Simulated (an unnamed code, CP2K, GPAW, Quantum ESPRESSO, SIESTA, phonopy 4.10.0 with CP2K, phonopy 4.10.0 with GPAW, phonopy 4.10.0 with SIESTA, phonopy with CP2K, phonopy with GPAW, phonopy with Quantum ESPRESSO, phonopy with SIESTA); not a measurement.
# TiSn (F-43m): modes at Γ in several programs, part 2 of 2

Wanted: relaxed cell and Γ modes of TiSn (F-43m), from more than one program.

Quantum ESPRESSO 7.5; DFT LDA, plane waves, GBRV ultrasoft pseudopotentials (first level; the others are named where they enter).

So far, highest optical zone-centre mode (no LO-TO term) (cm⁻¹): step 5 (from forces to phonons, Quantum ESPRESSO LDA (own cell)) 229.

The structure was built from a prototype and need not be the compound's stable phase.

## Step 8: Force constants by phonopy, GPAW LDA (own cell)

Level of this step: DFT LDA, scalar-relativistic, plane waves, GPAW PAW setups (phonopy 4.10.0 with GPAW).

Input file phonons.py:

```python
import numpy as np
import phonopy

ph = phonopy.load('phonopy_disp.yaml', produce_fc=False, is_nac=False)
f = np.load('forces.npy')
ph.forces = f - f.mean(axis=1, keepdims=True)
ph.produce_force_constants()
ph.symmetrize_force_constants()
ph.run_qpoints([[0, 0, 0]])
print('THz', np.round(ph.qpoints.frequencies[0], 3))
ph.set_irreps([0, 0, 0], degeneracy_tolerance=0.05)
ph.show_irreps()
```

The run is started by

```console
$ python phonons.py
```

The program printed:

```text
THz [-0.    -0.     0.     6.765  6.765  6.765]

-------------------------------
  Irreducible representations
-------------------------------
q-point: [0. 0. 0.]
Point group: -43m
Point group at q-point: -43m

Original rotation matrices:

     1         2         3         4         5         6
 --------  --------  --------  --------  --------  --------
  1  0  0   0  1  0   0  0  1  -1 -1 -1  -1 -1 -1   1  0  0
  0  1  0   0  0  1  -1 -1 -1   1  0  0   0  0  1  -1 -1 -1
  0  0  1  -1 -1 -1   1  0  0   0  1  0   0  1  0   0  0  1

     7         8         9        10        11        12
 --------  --------  --------  --------  --------  --------
  0  1  0   0  0  1  -1 -1 -1   1  0  0   0  1  0   0  0  1
  1  0  0   0  1  0   1  0  0   0  1  0   0  0  1  -1 -1 -1
 -1 -1 -1   1  0  0   0  0  1  -1 -1 -1   1  0  0   0  1  0

    13        14        15        16        17        18
 --------  --------  --------  --------  --------  --------
  1  0  0   0  1  0   0  0  1  -1 -1 -1   0  1  0   0  0  1
 -1 -1 -1   1  0  0   0  1  0   0  0  1  -1 -1 -1   1  0  0
  0  1  0   0  0  1  -1 -1 -1   1  0  0   0  0  1  -1 -1 -1

    19        20        21        22        23        24
 --------  --------  --------  --------  --------  --------
 -1 -1 -1   1  0  0   0  0  1  -1 -1 -1   1  0  0   0  1  0
  0  1  0   0  0  1   1  0  0   0  1  0   0  0  1  -1 -1 -1
  1  0  0   0  1  0   0  1  0   0  0  1  -1 -1 -1   1  0  0

Transformation matrix:

 0.000  0.500  0.500
-0.500 -0.500  0.000
 0.500  0.000  0.500

Rotation matrices after transformation matrix:

     E        S4        C2        S4        C2        sgd
 --------  --------  --------  --------  --------  --------
  1  0  0   0  1  0  -1  0  0   0 -1  0   1  0  0   0  1  0
  0  1  0  -1  0  0   0 -1  0   1  0  0   0 -1  0   1  0  0
  0  0  1   0  0 -1   0  0  1   0  0 -1   0  0 -1   0  0  1

    C2        sgd       C3        sgd       C3        S4
 --------  --------  --------  --------  --------  --------
 -1  0  0   0 -1  0   0  0  1   0  0 -1   0  0  1   0  0 -1
  0  1  0  -1  0  0   1  0  0   0  1  0  -1  0  0   0 -1  0
  0  0 -1   0  0  1   0  1  0  -1  0  0   0 -1  0   1  0  0

    C3        sgd       C3        S4        C3        S4
 --------  --------  --------  --------  --------  --------
  0  0 -1   0  0  1   0  0 -1   0  0  1   0  1  0  -1  0  0
  1  0  0   0  1  0  -1  0  0   0 -1  0   0  0  1   0  0 -1
  0 -1  0   1  0  0   0  1  0  -1  0  0   1  0  0   0  1  0

    C3        sgd       C3        sgd       C3        S4
 --------  --------  --------  --------  --------  --------
  0 -1  0   1  0  0   0 -1  0   1  0  0   0  1  0  -1  0  0
  0  0  1   0  0 -1   0  0 -1   0  0  1   0  0 -1   0  0  1
 -1  0  0   0 -1  0   1  0  0   0  1  0  -1  0  0   0 -1  0

Character table:

  1 (  -0.000): T2
    ( 3,   0.0) ( 1, 180.0) ( 1, 180.0) ( 1, 180.0) ( 1, 180.0) ( 1,   0.0)
    ( 1, 180.0) ( 1,   0.0) ( 0,   0.0) ( 1,   0.0) ( 0,   0.0) ( 1, 180.0)
    ( 0,   0.0) ( 1,   0.0) ( 0,   0.0) ( 1, 180.0) ( 0,   0.0) ( 1, 180.0)
    ( 0,   0.0) ( 1,   0.0) ( 0,   0.0) ( 1,   0.0) ( 0,   0.0) ( 1, 180.0)

  4 (   6.765): T2
    ( 3,   0.0) ( 1, 180.0) ( 1, 180.0) ( 1, 180.0) ( 1, 180.0) ( 1,   0.0)
    ( 1, 180.0) ( 1,   0.0) ( 0,   0.0) ( 1,   0.0) ( 0,   0.0) ( 1, 180.0)
    ( 0,   0.0) ( 1,   0.0) ( 0,   0.0) ( 1, 180.0) ( 0,   0.0) ( 1, 180.0)
    ( 0,   0.0) ( 1,   0.0) ( 0,   0.0) ( 1,   0.0) ( 0,   0.0) ( 1, 180.0)
```

Worked out from the results:

```yaml
highest_optical_zone_centre_mode_no_lo_to_term: 225.7 cm⁻¹
lowest_optical_zone_centre_mode: 225.7 cm⁻¹
```

No LO-TO term; unit eigenvectors of the mass-weighted matrix. Modes at Γ, with each element's share of the kinetic energy:

```
mode  frequency (cm⁻¹)  symmetry  Ti %  Sn %
   1               0.0        T2    29    71
   2               0.0        T2    29    71
   3               0.0        T2    29    71
   4             225.7        T2    71    29
   5             225.7        T2    71    29
   6             225.7        T2    71    29
```

The highest optical mode goes from 229 cm⁻¹ in the first level to 226 cm⁻¹, in a cell 0.7 % larger, which alone would push it that way.

## Step 9: Side by side: Quantum ESPRESSO LDA GBRV ultrasoft 40 (own cell) and GPAW LDA 500 (own cell)

Both runs label their modes, so like is set beside like.

Worked out from the results:

- root-mean-square difference: 3.6 cm⁻¹
- largest difference: 3.6 cm⁻¹

Optical modes, paired by symmetry label. Frequencies side by side, by row:

```
q (reciprocal lattice)  mode  Quantum ESPRESSO LDA GBRV ultrasoft 40 (own cell) (cm⁻¹)  GPAW LDA 500 (own cell) (cm⁻¹)
                 0 0 0     4                                                     229.3                           225.7
                 0 0 0     5                                                     229.3                           225.7
                 0 0 0     6                                                     229.3                           225.7
```

The largest difference on the solved modes is 3.6 cm⁻¹, 1.6 % of the first level's highest frequency, on a mode that goes from 229 to 226 cm⁻¹.

## Step 10: Forces on displaced atoms, SIESTA LDA DZP

Strictly confined atomic orbitals (DZP) keep the basis small; forces then carry an error of the basis and a ripple from the real-space grid.

This step: DFT LDA, numerical atomic orbitals (DZP), PseudoDojo norm-conserving pseudopotentials converted to PSML (SIESTA 5.4.2).

Input file forces.py:

```python
import os
import numpy as np
from ase.io import read, write
from ase.units import Rydberg
from ase.calculators.siesta import Siesta
from ase.calculators.siesta.parameters import Species
from glob import glob

def calculator(label):
    return Siesta(label='siesta', directory=label, command='mpirun -n 4 siesta < PREFIX.fdf > PREFIX.out', xc='PW92', basis_set='DZP',
                  energy_shift=0.002 * Rydberg, mesh_cutoff=800 * Rydberg, spin='non-polarized', pseudo_path=os.path.abspath('pseudo'), symlink_pseudos=True,
                  species=[Species(symbol=e, basis_set='DZP', pseudopotential=e + '.psml') for e in ['Ti', 'Sn']],
                  fdf_arguments={'kgrid.MonkhorstPack': ['8 0 0 0.0', '0 8 0 0.0', '0 0 8 0.0'], 'SCF.DM.Tolerance': 1e-6, 'MaxSCFIterations': 200, 'SCF.MustConverge': True,
                                 'ElectronicTemperature': '0.1 eV', 'SCF.Mixer.Weight': 0.2, 'SCF.Mixer.History': 8, 'Diag.ParallelOverK': True,
                                 'Grid.CellSampling': ['0.5 0.5 0.0', '0.5 0.0 0.5', '0.0 0.5 0.5']})

forces = []
for name in sorted(glob('POSCAR-*')):
    atoms = read(name, format='vasp')
    atoms.calc = calculator(name.replace('POSCAR', 'disp'))
    forces.append(atoms.get_forces())
    print(name, 'energy', round(atoms.get_potential_energy(), 6), 'eV  largest force', round(float(abs(forces[-1]).max()), 5), 'eV/A', flush=True)
np.save('forces.npy', np.array(forces))
```

Input file POSCAR:

```
Ti Sn
 1.0000000000000000
     0.0000000000000000    3.0604177999999989    3.0604178000000011
     3.0604177999999997    0.0000000000000000    3.0604178000000011
     3.0604178000000002    3.0604177999999993    0.0000000000000000
 Ti  Sn 
   1   1
Direct
  0.0000000000000000  0.0000000000000000  0.0000000000000000
  0.2500000000000000  0.2500000000000000  0.2499999999999999
```

Input file displace.py:

```python
import phonopy
from phonopy.interface.calculator import read_crystal_structure, write_supercells_with_displacements

cell, info = read_crystal_structure('POSCAR', interface_mode='vasp')
ph = phonopy.Phonopy(cell, supercell_matrix=[1, 1, 1], primitive_matrix='P')
ph.generate_displacements(distance=0.02)
write_supercells_with_displacements('vasp', ph.supercell, ph.supercells_with_displacements)
ph.save('phonopy_disp.yaml')
print(len(ph.supercells_with_displacements), 'displaced supercells of', len(ph.supercell), 'atoms')
```

The run is started by

```console
$ python displace.py
$ python forces.py
```

The program printed:

```text
POSCAR-001 energy -3750.899473 eV  largest force 0.0975 eV/A
POSCAR-002 energy -3750.89947 eV  largest force 0.09766 eV/A
```

Worked out from the results:

```yaml
net_force_left_over_by_displaced_cell: 1.50e-4, 1.00e-4 eV/Å
```

The largest force component is 0.098 eV/Å.

## Step 11: Force constants by phonopy, SIESTA LDA DZP

phonons.py is that of step 8.

The run is started by

```console
$ python phonons.py
```

The program printed:

```text
THz [-0.   -0.    0.    7.03  7.03  7.03]

-------------------------------
  Irreducible representations
-------------------------------
q-point: [0. 0. 0.]
Point group: -43m
Point group at q-point: -43m

Original rotation matrices:

     1         2         3         4         5         6
 --------  --------  --------  --------  --------  --------
  1  0  0   0  1  0   0  0  1  -1 -1 -1  -1 -1 -1   1  0  0
  0  1  0   0  0  1  -1 -1 -1   1  0  0   0  0  1  -1 -1 -1
  0  0  1  -1 -1 -1   1  0  0   0  1  0   0  1  0   0  0  1

     7         8         9        10        11        12
 --------  --------  --------  --------  --------  --------
[...]
13        14        15        16        17        18
 --------  --------  --------  --------  --------  --------
[...]
19        20        21        22        23        24
[...]
Transformation matrix:

 0.000  0.500  0.500
-0.500 -0.500  0.000
 0.500  0.000  0.500

Rotation matrices after transformation matrix:

     E        S4        C2        S4        C2        sgd
[...]
C2        sgd       C3        sgd       C3        S4
[...]
C3        sgd       C3        S4        C3        S4
 --------  --------  --------  --------  --------  --------
[...]
C3        sgd       C3        sgd       C3        S4
 --------  --------  --------  --------  --------  --------
[...]
0  0  1   0  0 -1   0  0 -1   0  0  1   0  0 -1   0  0  1
 -1  0  0   0 -1  0   1  0  0   0  1  0  -1  0  0   0 -1  0

Character table:

  1 (   0.000): T2
    ( 3,   0.0) ( 1, 180.0) ( 1, 180.0) ( 1, 180.0) ( 1, 180.0) ( 1,   0.0)
    ( 1, 180.0) ( 1,   0.0) ( 0,   0.0) ( 1,   0.0) ( 0,   0.0) ( 1, 180.0)
    ( 0,   0.0) ( 1,   0.0) ( 0,   0.0) ( 1, 180.0) ( 0,   0.0) ( 1, 180.0)
[...]
4 (   7.030): T2
[...]
( 0,   0.0) ( 1,   0.0) ( 0,   0.0) ( 1, 180.0) ( 0,   0.0) ( 1, 180.0)
    ( 0,   0.0) ( 1,   0.0) ( 0,   0.0) ( 1,   0.0) ( 0,   0.0) ( 1, 180.0)
```

Numbers from this step:

* highest optical zone-centre mode (no LO-TO term): 234.5 cm⁻¹
* lowest optical zone-centre mode: 234.5 cm⁻¹

No LO-TO term; unit eigenvectors of the mass-weighted matrix. Modes at Γ, with each element's share of the kinetic energy:

```
mode  frequency (cm⁻¹)  symmetry  Ti %  Sn %
   1               0.0        T2    29    71
   2               0.0        T2    29    71
   3               0.0        T2    29    71
   4             234.5        T2    71    29
   5             234.5        T2    71    29
   6             234.5        T2    71    29
```

The highest optical mode goes from 229 cm⁻¹ in the first level to 235 cm⁻¹ in the same cell.

## Step 12: The two compared: Quantum ESPRESSO LDA GBRV ultrasoft 40 (own cell) and SIESTA LDA DZP

Numbers from this step:

| Property | Result |
| --- | --- |
| root-mean-square difference | 5.25 cm⁻¹ |
| largest difference | 5.25 cm⁻¹ |

Optical modes, paired by symmetry label. Frequencies side by side, by row:

```
q (reciprocal lattice)  mode  Quantum ESPRESSO LDA GBRV ultrasoft 40 (own cell) (cm⁻¹)  SIESTA LDA DZP (cm⁻¹)
                 0 0 0     4                                                     229.3                  234.5
                 0 0 0     5                                                     229.3                  234.5
                 0 0 0     6                                                     229.3                  234.5
```

The largest difference on the solved modes is 5.2 cm⁻¹, 2.3 % of the first level's highest frequency, on a mode that goes from 229 to 235 cm⁻¹.

## Step 13: Forces on displaced atoms, CP2K GFN1-xTB

Extended tight binding keeps a minimal basis and fitted matrix elements, to save cost against DFT; its parameters were fitted to molecules.

This step: GFN1-xTB tight binding, periodic (CP2K 2026.2).

Input file forces.py:

```python
import os
import numpy as np
from ase.io import read, write
from ase.calculators.cp2k import CP2K
from glob import glob

INP = '''&FORCE_EVAL
 &DFT
  &QS
   METHOD xTB
   EPS_DEFAULT 1E-12
   &XTB
    GFN_TYPE 1
    DO_EWALD T
    CHECK_ATOMIC_CHARGES F
   &END
  &END
  &POISSON
   &EWALD
    EWALD_TYPE SPME
    ALPHA 1.0
    GMAX 75
   &END
  &END
  &KPOINTS
   SCHEME MONKHORST-PACK 8 8 8
   GAMMA_CENTERED T
  &END
  &SCF
   EPS_SCF 1E-6
   SCF_GUESS ATOMIC
   ADDED_MOS 8
   &DIAGONALIZATION
   &END
   &MIXING
    METHOD BROYDEN_MIXING
    ALPHA 0.2
    NBUFFER 10
   &END
   &SMEAR
    METHOD FERMI_DIRAC
    ELECTRONIC_TEMPERATURE 1160
   &END
  &END
 &END
&END'''

def calculator(label):
    return CP2K(command='mpirun -n 4 cp2k.psmp -s', label=label, xc=None, basis_set=None, basis_set_file=None, potential_file=None,
                pseudo_potential=None, cutoff=None, max_scf=200, poisson_solver=None, stress_tensor=False, print_level='MEDIUM', inp=INP)

forces = []
for name in sorted(glob('POSCAR-*')):
    atoms = read(name, format='vasp')
    atoms.calc = calculator(name.replace('POSCAR', 'disp'))
    forces.append(atoms.get_forces())
    print(name, 'energy', round(atoms.get_potential_energy(), 6), 'eV  largest force', round(float(abs(forces[-1]).max()), 5), 'eV/A', flush=True)
    atoms.calc.close()
np.save('forces.npy', np.array(forces))
```

POSCAR is that of step 10.

displace.py: that of step 10 with these lines changed.

```diff
@@ -5,3 +5,3 @@
 ph = phonopy.Phonopy(cell, supercell_matrix=[1, 1, 1], primitive_matrix='P')
-ph.generate_displacements(distance=0.02)
+ph.generate_displacements(distance=0.03)
 write_supercells_with_displacements('vasp', ph.supercell, ph.supercells_with_displacements)
```

The run is started by

```console
$ python displace.py
$ python forces.py
```

The program printed:

```text
POSCAR-001 energy -104.284352 eV  largest force 0.19976 eV/A
POSCAR-002 energy -104.284352 eV  largest force 0.19976 eV/A
```

Numbers from this step:

```yaml
net_force_left_over_by_displaced_cell: 0, 0 eV/Å
```

The largest force component is 0.20 eV/Å.

## Step 14: From forces to phonons, CP2K GFN1-xTB

phonons.py is that of step 11.

The run is started by

```console
$ python phonons.py
```

The program printed:

```text
THz [-0.    -0.     0.     8.214  8.214  8.214]

-------------------------------
  Irreducible representations
-------------------------------
q-point: [0. 0. 0.]
Point group: -43m
Point group at q-point: -43m

Original rotation matrices:

     1         2         3         4         5         6
 --------  --------  --------  --------  --------  --------
  1  0  0   0  1  0   0  0  1  -1 -1 -1  -1 -1 -1   1  0  0
  0  1  0   0  0  1  -1 -1 -1   1  0  0   0  0  1  -1 -1 -1
  0  0  1  -1 -1 -1   1  0  0   0  1  0   0  1  0   0  0  1

     7         8         9        10        11        12
 --------  --------  --------  --------  --------  --------
[...]
13        14        15        16        17        18
 --------  --------  --------  --------  --------  --------
[...]
19        20        21        22        23        24
[...]
Transformation matrix:

 0.000  0.500  0.500
-0.500 -0.500  0.000
 0.500  0.000  0.500

Rotation matrices after transformation matrix:

     E        S4        C2        S4        C2        sgd
[...]
C2        sgd       C3        sgd       C3        S4
[...]
C3        sgd       C3        S4        C3        S4
 --------  --------  --------  --------  --------  --------
[...]
C3        sgd       C3        sgd       C3        S4
 --------  --------  --------  --------  --------  --------
[...]
0  0  1   0  0 -1   0  0 -1   0  0  1   0  0 -1   0  0  1
 -1  0  0   0 -1  0   1  0  0   0  1  0  -1  0  0   0 -1  0

Character table:

  1 (  -0.000): T2
    ( 3,   0.0) ( 1, 180.0) ( 1, 180.0) ( 1, 180.0) ( 1, 180.0) ( 1,   0.0)
    ( 1, 180.0) ( 1,   0.0) ( 0,   0.0) ( 1,   0.0) ( 0,   0.0) ( 1, 180.0)
    ( 0,   0.0) ( 1,   0.0) ( 0,   0.0) ( 1, 180.0) ( 0,   0.0) ( 1, 180.0)
[...]
4 (   8.214): T2
[...]
( 0,   0.0) ( 1,   0.0) ( 0,   0.0) ( 1, 180.0) ( 0,   0.0) ( 1, 180.0)
    ( 0,   0.0) ( 1,   0.0) ( 0,   0.0) ( 1,   0.0) ( 0,   0.0) ( 1, 180.0)
```

Numbers from this step:

```
highest optical zone-centre mode (no LO-TO term) : 274.0 cm⁻¹
lowest optical zone-centre mode                  : 274.0 cm⁻¹
```

No LO-TO term; unit eigenvectors of the mass-weighted matrix. Modes at Γ, with each element's share of the kinetic energy:

```
mode  frequency (cm⁻¹)  symmetry  Ti %  Sn %
   1               0.0        T2    29    71
   2               0.0        T2    29    71
   3               0.0        T2    29    71
   4             274.0        T2    71    29
   5             274.0        T2    71    29
   6             274.0        T2    71    29
```

The highest optical mode goes from 229 cm⁻¹ in the first level to 274 cm⁻¹ in the same cell, which was relaxed with LDA and not with GFN1-xTB.

## Step 15: The two compared: Quantum ESPRESSO LDA GBRV ultrasoft 40 (own cell) and CP2K GFN1-xTB

Numbers from this step:

```yaml
root_mean_square_difference: 44.72 cm⁻¹
largest_difference: 44.72 cm⁻¹
```

Optical modes, paired by symmetry label. Frequencies side by side, by row:

```
q (reciprocal lattice)  mode  Quantum ESPRESSO LDA GBRV ultrasoft 40 (own cell) (cm⁻¹)  CP2K GFN1-xTB (cm⁻¹)
                 0 0 0     4                                                     229.3                   274
                 0 0 0     5                                                     229.3                   274
                 0 0 0     6                                                     229.3                   274
```

The largest difference on the solved modes is 44.7 cm⁻¹, 20 % of the first level's highest frequency, on a mode that goes from 229 to 274 cm⁻¹.

## Step 16: The ladder

Results are set side by side.

Optical modes at the zone centre, no LO-TO term. Levels:

```
                                            level  volume (Å³/atom)  highest (cm⁻¹)  median (cm⁻¹)  lowest optical (cm⁻¹)  imaginary modes
Quantum ESPRESSO LDA GBRV ultrasoft 40 (own cell)             28.66           229.3          229.3                  229.3                0
                          GPAW LDA 500 (own cell)             28.85           225.7          225.7                  225.7                0
                                   SIESTA LDA DZP             28.66           234.5          234.5                  234.5                0
                                    CP2K GFN1-xTB             28.66             274            274                    274                0
```

The highest mode spans 225.7 to 274.0 cm⁻¹ over the rows.

## Step 17: Summary of results

| Quantity | Value |
| --- | --- |
| space group after relaxation | F-43m |
| highest and lowest optical mode, Quantum ESPRESSO LDA GBRV ultrasoft 40 (own cell) | 229 and 229 cm⁻¹ |
| highest and lowest optical mode, GPAW LDA 500 (own cell) | 226 and 226 cm⁻¹ |
| highest and lowest optical mode, SIESTA LDA DZP | 234 and 234 cm⁻¹ |
| highest and lowest optical mode, CP2K GFN1-xTB | 274 and 274 cm⁻¹ |
| highest optical zone-centre mode (no LO-TO term) (first level) | 229.3 cm⁻¹ |

What this shows: With Quantum ESPRESSO LDA the optical modes of TiSn at the zone centre lie at 229 cm⁻¹, so it is stable at Γ. Without the LO-TO term the highest polar mode is the transverse one. In the first level's cell, SIESTA LDA DZP misses Quantum ESPRESSO LDA GBRV ultrasoft 40 by 2.3 %, and CP2K GFN1-xTB, the farthest, misses it by 20 % of its highest frequency (root mean square). Each in its own relaxed cell, GPAW LDA 500 misses Quantum ESPRESSO LDA GBRV ultrasoft 40 by 1.6 % of its highest frequency (root mean square). Of the further levels GPAW LDA 500 (own cell) and SIESTA LDA DZP stand closest, 3.9 % apart by the same measure. No row of the table has an imaginary mode at the zone centre; other wavevectors were not solved. No LO-TO term was added to the displaced-cell results, so polar modes near Γ lack their splitting. Fitted and semiempirical models are trusted only near the systems that they were fitted to. These are harmonic frequencies at zero temperature: anharmonic shifts and linewidths and thermal expansion are left out. The unnamed code's run uses PAW files made for PBE under another functional. The structure is a hypothetical one, built on a prototype. The electrons are smeared by 0.0999611 and 0.1 eV in the forces, which acts like an electron temperature; in a metal or semimetal, modes can move by several per cent with it and with the k mesh.

[Host names and launcher messages were left out of these logs when they were recorded.]

[Logs are printed without paths, hosts, clocks, repeated set-up lines and the standing remarks that a program may print on its own settings, such as how far it seeks lower states.]

[Hosts, paths, dates, database ids (printed as entryN), source tags and the programs' standing remarks are cut or masked in the printed files.]
